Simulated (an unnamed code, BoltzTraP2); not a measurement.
## Carriers in MgTe2Pb (invented, alpha-NaFeO2 type)

Aim: where do the bands of MgTe2Pb (invented, alpha-NaFeO2 type) have their extrema, how heavy are electrons and holes, and what Seebeck coefficient follows?

Program: the unnamed code. Level of theory: DFT PBEsol, scalar-relativistic, plane waves, PAW. Results are calculated unless marked as measured.

**1. Set-up**

Symmetry: R-3m, No. 166, trigonal system. Conventional cell: a = 4.476 Å, b = 4.476 Å, c = 21.928 Å, α = 90.00°, β = 90.00°, γ = 120.00°. Nearest to Mg lie 6 Te at 3.17 Å. Pb has 6 Te at 3.17 Å nearest. Nearest to Te lie 3 Mg at 3.17 Å and 3 Pb at 3.17 Å. Farther neighbours and most contacts between anions are not listed.

**2. A first look on a coarse mesh**

A coarse mesh with broad smearing shows cheaply whether there is a gap and how far the cell is from rest. The later settings follow from it.

The input, input.yaml:

```yaml
crystal:
  lattice:
    - [2.237993, 1.292106, 7.309254]
    - [-2.237993, 1.292106, 7.309254]
    - [0.0, -2.584212, 7.309254]
  atoms:
    - { symbol: Mg, position: [1.0, 0.0, 0.0] }
    - { symbol: Pb, position: [0.5, 0.5, 0.5] }
    - { symbol: Te, position: [0.25, 0.25, 0.25] }
    - { symbol: Te, position: [0.75, 0.75, 0.75] }
kpoints:
  mp_grid: { grid: [6, 6, 6] }
hamiltonian:
  xc: pbesol
scf:
  occupations: { method: gaussian, width: 0.1 }
output:
  forces: true
  stress: true
  eigenvalues: true
```

The run is started by

```bash
$ dft run input.yaml --threads 2 --pin off --max-ram 5120MiB --backend cpu --events-out ev --progress --plain --runs-dir out
```

Numbers of over 12 decimals in the logs are rounded to 6 here.

Log:

```text
basis.fft_grid_basis auto: the FFT boxes are laid along the combinations [[1, 0, -1], [0, 1, -1], [0, 0, 1]] of the cell's own vectors, 4.476, 4.476 and 7.753 Å long. The dense box has 30×30×54 points. Along the cell's own vectors, as sized, it would have 54×54×54, 3.24 times as many. Of the 12 symmetry operations that the crystal satisfies within crystal.symmetry.tolerance (time reversal apart; of a slab, those that [...]
Engine: dft, aarch64-unknown-linux-gnu
Pseudopotentials: kind: paw
Pseudopotential: Mg, paw, valence charge 10, recommended cutoff 420 eV (normal), Mg.paw
Pseudopotential: Pb, paw, valence charge 14, recommended cutoff 420 eV (normal), Pb.paw
Pseudopotential: Te, paw, valence charge 16, recommended cutoff 420 eV (normal), Te.paw
Functional definition: PBEsol
  exchange = pbesol_x
  correlation = pbesol_c
Crystal: 4 atoms, lattice volume = 126.818 Å³
Basis set: ecut = 420 eV, 2467 PW (Γ), FFT grids on a1−a3, a2−a3, a3, exchange–correlation on 60×60×108 points (8 copies of the dense FFT grid, shifted against one another)
Bands: 34, of which v1, the nominal top of the filled ones, is band 28 counted from 1 (27 counted from 0)
Symmetry: 12 space group operations
Space group: R-3m (ITA 166), of the structure as read, at distance tolerance 5.0e-5 Å
k-points: 32 of 216
Non-local potential: Mg, projectors of the file, l = 0: 3, l = 1: 2, l = 2: 1
Non-local potential: Pb, projectors of the file, l = 0: 2, l = 1: 2, l = 2: 2, l = 3: 2
Non-local potential: Te, projectors of the file, l = 0: 2, l = 1: 2, l = 2: 2, l = 3: 2
PAW form: soft (Blöchl's): semilocal exchange-correlation on the pseudo side does not see the compensation charge
PAW frozen core: Mg, regenerated for the run's functional, and the local potential with it (the file was generated under x = pbe(κ = 0.804, μ = 0.219515), c = pbe(β = 0.066725))
PAW frozen core: Pb, regenerated for the run's functional, and the local potential with it (the file was generated under x = pbe(κ = 0.804, μ = 0.219515), c = pbe(β = 0.066725))
PAW frozen core: Te, regenerated for the run's functional, and the local potential with it (the file was generated under x = pbe(κ = 0.804, μ = 0.219515), c = pbe(β = 0.066725))
PAW one-centre angular grid: Mg, 110 points (default); XC on 64 Gauss nodes
PAW one-centre angular grid: Pb, 590 points (default); XC on 64 Gauss nodes
PAW one-centre angular grid: Te, 590 points (default); XC on 64 Gauss nodes
Initial density: superposition of atomic densities (neutral atoms: chi_scale 0, normalization atom), corrected by the library's trained network
Initial wavefunctions: pseudopotential atomic-orbital guess
Functional: x = pbesol(κ = 0.804, μ = 0.123457), c = pbesol(β = 0.046)
SCF iter   1: F=—  HF=-27472.087010 eV  |F-HF|=—  |Δ(HF+E_count)|=         —  Δρ=2.38e-3  dr2=1.33e-2  ethr=1.77e-3  ⟨swp⟩=7.3  Hψ=4719  notcnv=0
preconditioner: auto → Resta (q_TF=auto, 2.381 Å⁻¹)  ε∞=2.9  [insulator: Δε(μ)=0.659 eV  Ē_g=12.519 eV  σ=0.100 eV  W_gap=1.00  n_scr=28 (ndim 8)  ℏωp=17.4 eV  f_vac=0.007  D(μ)=0.00/eV (n_scr^D=0)  ε∞_Penn≈2.9]
SCF iter   2: F=—  HF=-27472.081656 eV  |F-HF|=—  |Δ(HF+E_count)|=   5.35e-3  Δρ=1.18e-3  dr2=2.35e-3  ethr=2.38e-5  ⟨swp⟩=2.1  Hψ=2044  notcnv=0  defer=1
SCF iter   3: F=—  HF=-27472.081411 eV  |F-HF|=—  |Δ(HF+E_count)|=   2.45e-4  Δρ=3.35e-4  dr2=2.05e-4  ethr=4.20e-6  ⟨swp⟩=2.7  Hψ=1859  notcnv=0
automatic band count: iteration 3 solves 33 bands in place of 34: the levels show a gap, and the empty bands left out lie too high to hold charge; the band table lists the bands solved (type scf.n_extra_bands for more)
SCF iter   4: F=—  HF=-27472.081432 eV  |F-HF|=—  |Δ(HF+E_count)|=   2.13e-5  Δρ=1.25e-4  dr2=3.34e-5  ethr=3.67e-7  ⟨swp⟩=2.2  Hψ=1699  notcnv=0
SCF iter   5: F=—  HF=-27472.081433 eV  |F-HF|=—  |Δ(HF+E_count)|=   5.11e-7  Δρ=2.58e-5  dr2=1.66e-6  ethr=5.96e-8  ⟨swp⟩=2.0  Hψ=1312  notcnv=0
SCF iter   6: F=—  HF=-27472.081433 eV  |F-HF|=—  |Δ(HF+E_count)|=   3.26e-7  Δρ=1.02e-5  dr2=1.39e-7  ethr=2.96e-9  ⟨swp⟩=2.0  Hψ=1807  notcnv=0
SCF iter   7: F=-27472.081433 eV  HF=-27472.081433 eV  |F-HF|=3.22e-9  |Δ(HF+E_count)|=   8.54e-8  Δρ=2.46e-6  dr2=6.06e-9  ethr=1.79e-10  ⟨swp⟩=8.4  Hψ=4723  notcnv=0
SCF 1 converged in 7 iterations: F = -27472.081433 eV  dr2 = 6.06e-9
  greatest PAW one-centre occupation: 1.000 electrons in one spin orbital (limit 2), on the Mg atom at site 0 (counted from 0), in its partial waves of l = 0
SCF converged after 7 iterations
Free energy (F): -27472.081433 eV
Harris-Foulkes:  -27472.081433 eV  (|F-HF|=3.22e-9)
Internal energy: -27472.081433 eV  (E = F + TS)
E sigma→0 (E₀):  -27472.081433 eV
Entropy (-TS):   -0.000000 eV (-0.000 meV/atom)
Fermi energy:    7.851205 eV
--- Per-component energies (eV) ---
  E_band       = -956.856843
  E_kinetic    = 724.398479
  E_local      = -5366.704997  (includes V_loc(G=0)·N_el)
  E_nonlocal   = -167.126634
  E_hartree    = 2676.927915
  E_xc         = -494.312253
  E_vxc        = -378.018031  (∫ρ·V_xc dr)
  E_paw        = -19706.410615  (= ΣΔE_a)
  E_vpaw       = -1123.263349  (= ΣTr[D̂ρ^β])
  E_aug_tail   = -0.000348  (compensation charges beyond the density's cutoff)
  E_ewald      = -5139.723590
  E_core_change = 0.870609  (= ΣΔE_core)
  E_smearing   = -0.000000  (= −TS)
  E_closure    = -0.000000  (closes the sum)
  Σ components = -27472.081433   (vs F -27472.081433, Δ=0.00e0)
--- Forces (eV/Å), atoms counted from 1 ---
  atom   1  Mg    -0.00000000     0.00000000    -0.00000000
  atom   2  Pb     0.00000000    -0.00000000     0.00000000
  atom   3  Te     0.00000000    -0.00000000     0.95163670
  atom   4  Te     0.00000000     0.00000000    -0.95163670
  max |Σ_I F_I| component: 2.22e-16 eV/Å
--- Stress (GPa, compression-positive) ---
       -1.805917       0.000000      -0.000000
        0.000000      -1.805917       0.000000
       -0.000000       0.000000      -2.183840
  P = ⅓ Tr σ = -1.9319 GPa (-19.319 kbar)
--- Band table (eV; the first three rows and the last of 32) ---
  k-point 0: bands = [... 24 lower, 6.5992, 6.6439, 6.7654, 6.7654, 9.0379, 9.8338, 9.8338, 10.6166, ... 1 higher]
  k-point 1: bands = [... 24 lower, 6.1602, 6.5388, 6.6378, 7.3231, 8.9768, 10.2130, 10.3693, 11.5552, ... 1 higher]
  k-point 2: bands = [... 24 lower, 5.6006, 6.0354, 6.3147, 6.6859, 8.7889, 10.7422, 11.0400, 12.0215, ... 1 higher]
  k-point 31: bands = [... 24 lower, 6.4347, 6.9217, 6.9217, 7.5199, 8.8321, 10.1020, 10.1020, 11.3881, ... 1 higher]
```

The job ended after 6.8 s (2 threads of Arm Neoverse N1, shared host; peak memory 0.44 GiB).

Numbers from this step:

```yaml
free_energy: -27472.0814 eV
pressure: -1.932 GPa
energy_per_atom: -6868.0204 eV
volume_per_atom: 31.70 Å³
vbm_k: -0.5, -0.5, -0.5
cbm_k: 0, 0, -0.5
gap_on_the_ground_state_mesh: 0.6768 eV
direct_gap_on_the_ground_state_mesh: 1.312 eV
```

Force by atom:

| atom | x (eV/Å) | y (eV/Å) | z (eV/Å) | size |
| --- | --- | --- | --- | --- |
| Mg1 | 0.000 | 0.000 | 0.000 | 0.000 |
| Pb2 | 0.000 | 0.000 | 0.000 | 0.000 |
| Te3 | 0.000 | 0.000 | 0.952 | 0.952 |
| Te4 | 0.000 | 0.000 | -0.952 | 0.952 |

The cell starts stretched (-1.9 GPa), and the mesh shows a gap of 0.68 eV.

**3. Rough relaxation**

The start is far from rest, so a rough relaxation on the coarse mesh comes first.

input.yaml, as its differences from that of step 2:

```diff
@@ -20 +20,6 @@
   eigenvalues: true
+relax:
+  adjacent_minimum: "off"
+  f_tol: 0.05
+  max_steps: 80
+  cell: { stress_tol: 0.5 }
```

Log:

```text
[...]
Crystal: 4 atoms, lattice volume = 126.818 Å³
Basis set: ecut = 420 eV, 2467 PW (Γ), FFT grids on a1−a3, a2−a3, a3, exchange–correlation on 60×60×108 points (8 copies of the dense FFT grid, shifted against one another)
Bands: 34, of which v1, the nominal top of the filled ones, is band 28 counted from 1 (27 counted from 0)
Symmetry: 12 space group operations
[...]
k-points: 32 of 216
[...]
SCF iter   1: F=—  HF=-27472.087010 eV  |F-HF|=—  |Δ(HF+E_count)|=         —  Δρ=2.38e-3  dr2=1.33e-2  ethr=1.77e-3  ⟨swp⟩=7.3  Hψ=4719  notcnv=0
[...]
SCF iter   7: F=-27472.081433 eV  HF=-27472.081433 eV  |F-HF|=3.19e-9  |Δ(HF+E_count)|=   8.56e-8  Δρ=2.46e-6  dr2=6.08e-9  ethr=1.79e-10  ⟨swp⟩=10.1  Hψ=5408  notcnv=0
SCF 1 converged in 7 iterations: F = -27472.081433 eV  dr2 = 6.08e-9
[...]
relax step   1: F+E_penalty+E_count = -27472.08143328 eV  Δ(F+E_penalty+E_count) = +0.000e0 eV  max|allowed force component| = 9.516e-1 eV/Å  Δτ_max = 0.0000 Å  P = -1.932 GPa  Ω = 126.818 Å³  (7 SCF iters, dr2 threshold 1.00e-7 eV, accepted)
Crystal: 4 atoms, lattice volume = 122.062 Å³
Basis set: ecut = 420 eV, 2437 PW (Γ), FFT grids on a1−a3, a2−a3, a3, exchange–correlation on 60×60×108 points (8 copies of the dense FFT grid, shifted against one another)
[...]
iter 1 solved again at ethr=3.45e-4 eV; its pass at ethr=3.10e-3 eV (dr2=1.93e-1 eV) is discarded
[...]
SCF iter   6: F=-27472.327679 eV  HF=-27472.327679 eV  |F-HF|=1.67e-8  |Δ(HF+E_count)|=   3.71e-7  Δρ=6.30e-6  dr2=4.75e-8  ethr=7.14e-10  ⟨swp⟩=9.5  Hψ=5623  notcnv=0
SCF 2 converged in 6 iterations: F = -27472.327679 eV  dr2 = 4.75e-8
relax step   2: F+E_penalty+E_count = -27472.32767879 eV  Δ(F+E_penalty+E_count) = -2.462e-1 eV  max|allowed force component| = 2.014e-2 eV/Å  Δτ_max = 0.1950 Å  P = -1.306 GPa  Ω = 122.062 Å³  energy of the carried Pulay correction = +5.649e-4 eV  (6 SCF iters, dr2 threshold 4.00e-7 eV, accepted)
Crystal: 4 atoms, lattice volume = 118.511 Å³
Basis set: ecut = 420 eV, 2339 PW (Γ), FFT grids on a1−a3, a2−a3, a3, exchange–correlation on 60×60×108 points (8 copies of the dense FFT grid, shifted against one another)
[...]
SCF iter   6: F=-27472.343476 eV  HF=-27472.343476 eV  |F-HF|=4.29e-8  |Δ(HF+E_count)|=   2.86e-7  Δρ=9.89e-6  dr2=2.75e-7  ethr=7.14e-10  ⟨swp⟩=7.8  Hψ=5238  notcnv=0
SCF 3 converged in 6 iterations: F = -27472.343476 eV  dr2 = 2.75e-7
relax step   3: F+E_penalty+E_count = -27472.34347618 eV  Δ(F+E_penalty+E_count) = -1.580e-2 eV  max|allowed force component| = 6.184e-2 eV/Å  Δτ_max = 0.0181 Å  P = -0.034 GPa  Ω = 118.511 Å³  energy of the carried Pulay correction = +1.004e-3 eV  (6 SCF iters, dr2 threshold 4.00e-7 eV, accepted)
[...]
relax step   4: F+E_penalty+E_count = -27472.34412361 eV  Δ(F+E_penalty+E_count) = -6.474e-4 eV  max|allowed force component| = 2.607e-3 eV/Å  Δτ_max = 0.0109 Å  P = +0.005 GPa  Ω = 118.465 Å³  energy of the carried Pulay correction = +1.010e-3 eV  (4 SCF iters, dr2 threshold 2.39e-7 eV, accepted)
[...]
SCF iter   4: F=-27472.343155 eV  HF=-27472.343155 eV  |F-HF|=1.13e-10  |Δ(HF+E_count)|=   6.05e-9  Δρ=9.05e-7  dr2=1.34e-9  ethr=7.14e-12  ⟨swp⟩=7.1  Hψ=5172  notcnv=0
SCF 5 converged in 4 iterations: F = -27472.343155 eV  dr2 = 1.34e-9
relax step   5: F+E_penalty+E_count = -27472.34315463 eV  Δ(F+E_penalty+E_count) = +9.690e-4 eV  max|allowed force component| = 2.563e-3 eV/Å  Δτ_max = 0.0000 Å  P = +0.002 GPa  Ω = 118.465 Å³  stress off target by 1.13e-2 GPa  SCF on the basis re-selected at this cell (its energy is not comparable with the rows above)  (4 SCF iters)
basis re-selected at this cell: Δ(F+E_penalty+E_count) = +9.690e-4 eV, ΔP = -0.003 GPa vs the last step (what re-selecting the basis moved, of the pressure what is left beyond the Pulay correction that the steps carried, after the strain that the cell walked since its last selection, with what the two solves' SCF thresholds leave and, on support functions, any second-order correction that the steps lacked; it is no m [...]
SCF converged after 4 iterations
Free energy (F): -27472.343155 eV
[...]
Internal energy: -27472.342627 eV  (E = F + TS)
E sigma→0 (E₀):  -27472.342891 eV
Entropy (-TS):   -0.000527 eV (-0.132 meV/atom)
Fermi energy:    8.963975 eV
[...]
--- Forces (eV/Å), atoms counted from 1 ---
  atom   1  Mg     0.00000000     0.00000000     0.00000000
  atom   2  Pb     0.00000000     0.00000000    -0.00000000
  atom   3  Te     0.00000000    -0.00000000     0.00256308
  atom   4  Te    -0.00000000     0.00000000    -0.00256308
  max |Σ_I F_I| component: 2.89e-19 eV/Å
--- Stress (GPa, compression-positive) ---
       -0.003142       0.000000       0.000000
        0.000000      -0.003142       0.000000
        0.000000       0.000000       0.011326
  P = ⅓ Tr σ = 0.0017 GPa (0.017 kbar)
--- Band table (eV; the first three rows and the last of 32) ---
  k-point 0: bands = [... 24 lower, 7.5269, 7.5269, 7.6180, 7.6180, 10.3094, 10.7086, 10.7086, 12.0140, ... 2 higher]
  k-point 1: bands = [... 24 lower, 7.1765, 7.3357, 7.4708, 8.0704, 10.2286, 11.0996, 11.2019, 12.6539, ... 2 higher]
  k-point 2: bands = [... 24 lower, 6.6840, 6.7135, 6.8534, 7.5264, 9.6985, 11.4745, 11.7260, 12.6986, ... 2 higher]
  k-point 31: bands = [... 24 lower, 7.2849, 7.8521, 7.8521, 8.9193, 9.9280, 11.0374, 11.0374, 11.9462, ... 2 higher]
--- Relaxed structure (4 steps of the walk, 4 accepted, 1 SCFs on fresh bases) ---
  F+E_penalty+E_count = -27472.34315463 eV   max|allowed force component| = 2.563e-3 eV/Å   (the final SCF, on the basis selected at the relaxed cell)
  cell:  # Å, volume = 118.4647 Å³
    - [2.183515, 1.260653, 7.172757]
    - [-2.183515, 1.260653, 7.172757]
    - [0, -2.521306, 7.172757]
  atoms:
    - { symbol: Mg, position: [1.0, 5.551115123125783e-17, -5.551115123125783e-17] }
    - { symbol: Pb, position: [0.500000, 0.500000, 0.5] }
    - { symbol: Te, position: [0.259218, 0.259218, 0.259218] }
    - { symbol: Te, position: [0.740782, 0.740782, 0.740782] }
```

Run time: 35 s. Hardware: 2 threads; peak memory 0.46 GiB.

The steps of the relaxation:

| step | energy less that of the first step (eV) | largest force component (eV/Å) | pressure (GPa) | volume (Å³) |
| --- | --- | --- | --- | --- |
| 1 | 0.0000 | 0.9516 | -1.93 | 126.82 |
| 2 | -0.2462 | 0.0201 | -1.31 | 122.06 |
| 3 | -0.2620 | 0.0618 | -0.03 | 118.51 |
| 4 | -0.2627 | 0.0026 | 0.00 | 118.46 |
| 5* | -0.2617 | 0.0026 | 0.00 | 118.46 |

Relaxation steps marked * repeat the geometry before them on a plane-wave basis chosen anew for their cell, so energy and pressure can jump there.

The run keeps the 12 symmetry operations that it works with, so distortions that break them were not tested.

| conventional cell, symmetrised | before | after | change |
| --- | --- | --- | --- |
| a (Å) | 4.476 | 4.367 | -2.4 % |
| b (Å) | 4.476 | 4.367 | -2.4 % |
| c (Å) | 21.928 | 21.518 | -1.9 % |
| volume (Å³/atom) | 31.70 | 29.62 | -6.6 % |

The atoms that moved most (Å, as changes of fractional coordinates times the final cell):

| atom | dx | dy | dz | length |
| --- | --- | --- | --- | --- |
| Te3 | 0.000 | 0.000 | 0.198 | 0.198 |
| Te4 | 0.000 | 0.000 | -0.198 | 0.198 |

The relaxed structure:

```xyz
4
Lattice="2.1835 1.2607 7.1728 -2.1835 1.2607 7.1728 0.0000 -2.5213 7.1728" Properties=species:S:1:pos:R:3 pbc="T T T"
Mg    2.1835    1.2607    7.1728
Pb    0.0000    0.0000   10.7591
Te    0.0000    0.0000    5.5779
Te    0.0000    0.0000   15.9404
```

Numbers from this step:

- free energy: -27472.3432 eV
- energy at zero smearing: -27472.3429 eV
- smearing term TS: 5.27e-4 eV
- pressure: 0.001680 GPa
- energy per atom: -6868.0857 eV
- volume per atom: 29.62 Å³
- gap on the ground-state mesh: 0.1404 eV
- direct gap on the ground-state mesh: 1.009 eV

The relaxation ends with a largest force component of 0.0026 eV/Å and a pressure of 0.00 GPa.

**4. Relaxing the structure**

Band edges move by tens of meV for each per cent of volume, so cell and ions are relaxed before anything is read from the bands.

The input, input.yaml:

```yaml
crystal:
  lattice:
    - [2.183514644, 1.2606527675, 7.1727566574]
    - [-2.183514644, 1.2606527675, 7.1727566574]
    - [0.0, -2.521305535, 7.1727566574]
  atoms:
    - { symbol: Mg, position: [1.0, 0.0, 0.0] }
    - { symbol: Pb, position: [0.5, 0.5, 0.5] }
    - { symbol: Te, position: [0.2592178352, 0.2592178352, 0.2592178352] }
    - { symbol: Te, position: [0.7407821648, 0.7407821648, 0.7407821648] }
kpoints:
  mp_grid: { grid: [9, 9, 9] }
hamiltonian:
  xc: pbesol
scf:
  occupations: { method: gaussian, width: 0.01 }
output:
  forces: true
  stress: true
  eigenvalues: true
relax:
  adjacent_minimum: "off"
  f_tol: 0.005
  max_steps: 80
  cell: { stress_tol: 0.05 }
```

Log:

```text
[...]
Crystal: 4 atoms, lattice volume = 118.465 Å³
Basis set: ecut = 420 eV, 2339 PW (Γ), FFT grids on a1−a3, a2−a3, a3, exchange–correlation on 60×60×108 points (8 copies of the dense FFT grid, shifted against one another)
Bands: 34, of which v1, the nominal top of the filled ones, is band 28 counted from 1 (27 counted from 0)
Symmetry: 12 space group operations
[...]
cell:  # Å, volume = 118.4782 Å³
    - [2.182120, 1.259847, 7.182747]
    - [-2.182120, 1.259847, 7.182747]
    - [0, -2.519695, 7.182747]
  atoms:
    - { symbol: Mg, position: [1.0, -5.551115123125783e-17, 5.551115123125783e-17] }
    - { symbol: Pb, position: [0.500000, 0.500000, 0.500000] }
    - { symbol: Te, position: [0.259104, 0.259104, 0.259104] }
    - { symbol: Te, position: [0.740896, 0.740896, 0.740896] }
[key lines of the parts left out:]
SCF converged after 5 iterations
Free energy (F): -27472.350055 eV
Fermi energy:    9.000712 eV
P = ⅓ Tr σ = 0.0003 GPa (0.003 kbar)
```

The job ended after 60 s (2 threads; peak memory 0.59 GiB; 2 min of CPU time).

Step by step:

| step | energy less that of the first step (eV) | largest force component (eV/Å) | pressure (GPa) | volume (Å³) |
| --- | --- | --- | --- | --- |
| 1 | 0.0000 | 0.0138 | 0.00 | 118.46 |
| 2 | 0.0000 | 0.0135 | 0.01 | 118.47 |
| 3 | -0.0001 | 0.0009 | 0.00 | 118.48 |
| 4* | -0.0001 | 0.0010 | 0.00 | 118.48 |

Relaxation steps marked * repeat the geometry before them on a plane-wave basis chosen anew for their cell, so energy and pressure can jump there.

Forces are held to the 12 operations that the run works with; a distortion that breaks them can't arise in this run.

| conventional cell, symmetrised | before | after | change |
| --- | --- | --- | --- |
| a (Å) | 4.367 | 4.364 | -0.1 % |
| b (Å) | 4.367 | 4.364 | -0.1 % |
| c (Å) | 21.518 | 21.548 | +0.1 % |
| volume (Å³/atom) | 29.62 | 29.62 | +0.0 % |

This step gave:

```yaml
free_energy: -27472.3501 eV
pressure: 2.76e-4 GPa
energy_per_atom: -6868.0875 eV
vbm_k: 0.4444, 0.4444, 0.4444
cbm_k: 0, 0, 0.4444
gap_on_the_ground_state_mesh: 0.2625 eV
direct_gap_on_the_ground_state_mesh: 1.084 eV
```

[end of part 1 of 3]

[Launcher and loader lines and one remark on files are left out of these logs.]

[Logs are printed without paths, hosts, clocks, repeated set-up lines and the standing remarks that a program may print on its own settings, such as how far it seeks lower states.]

[Hosts, paths, dates, database ids (printed as entryN), source tags and the programs' standing remarks are cut or masked in the printed files.]
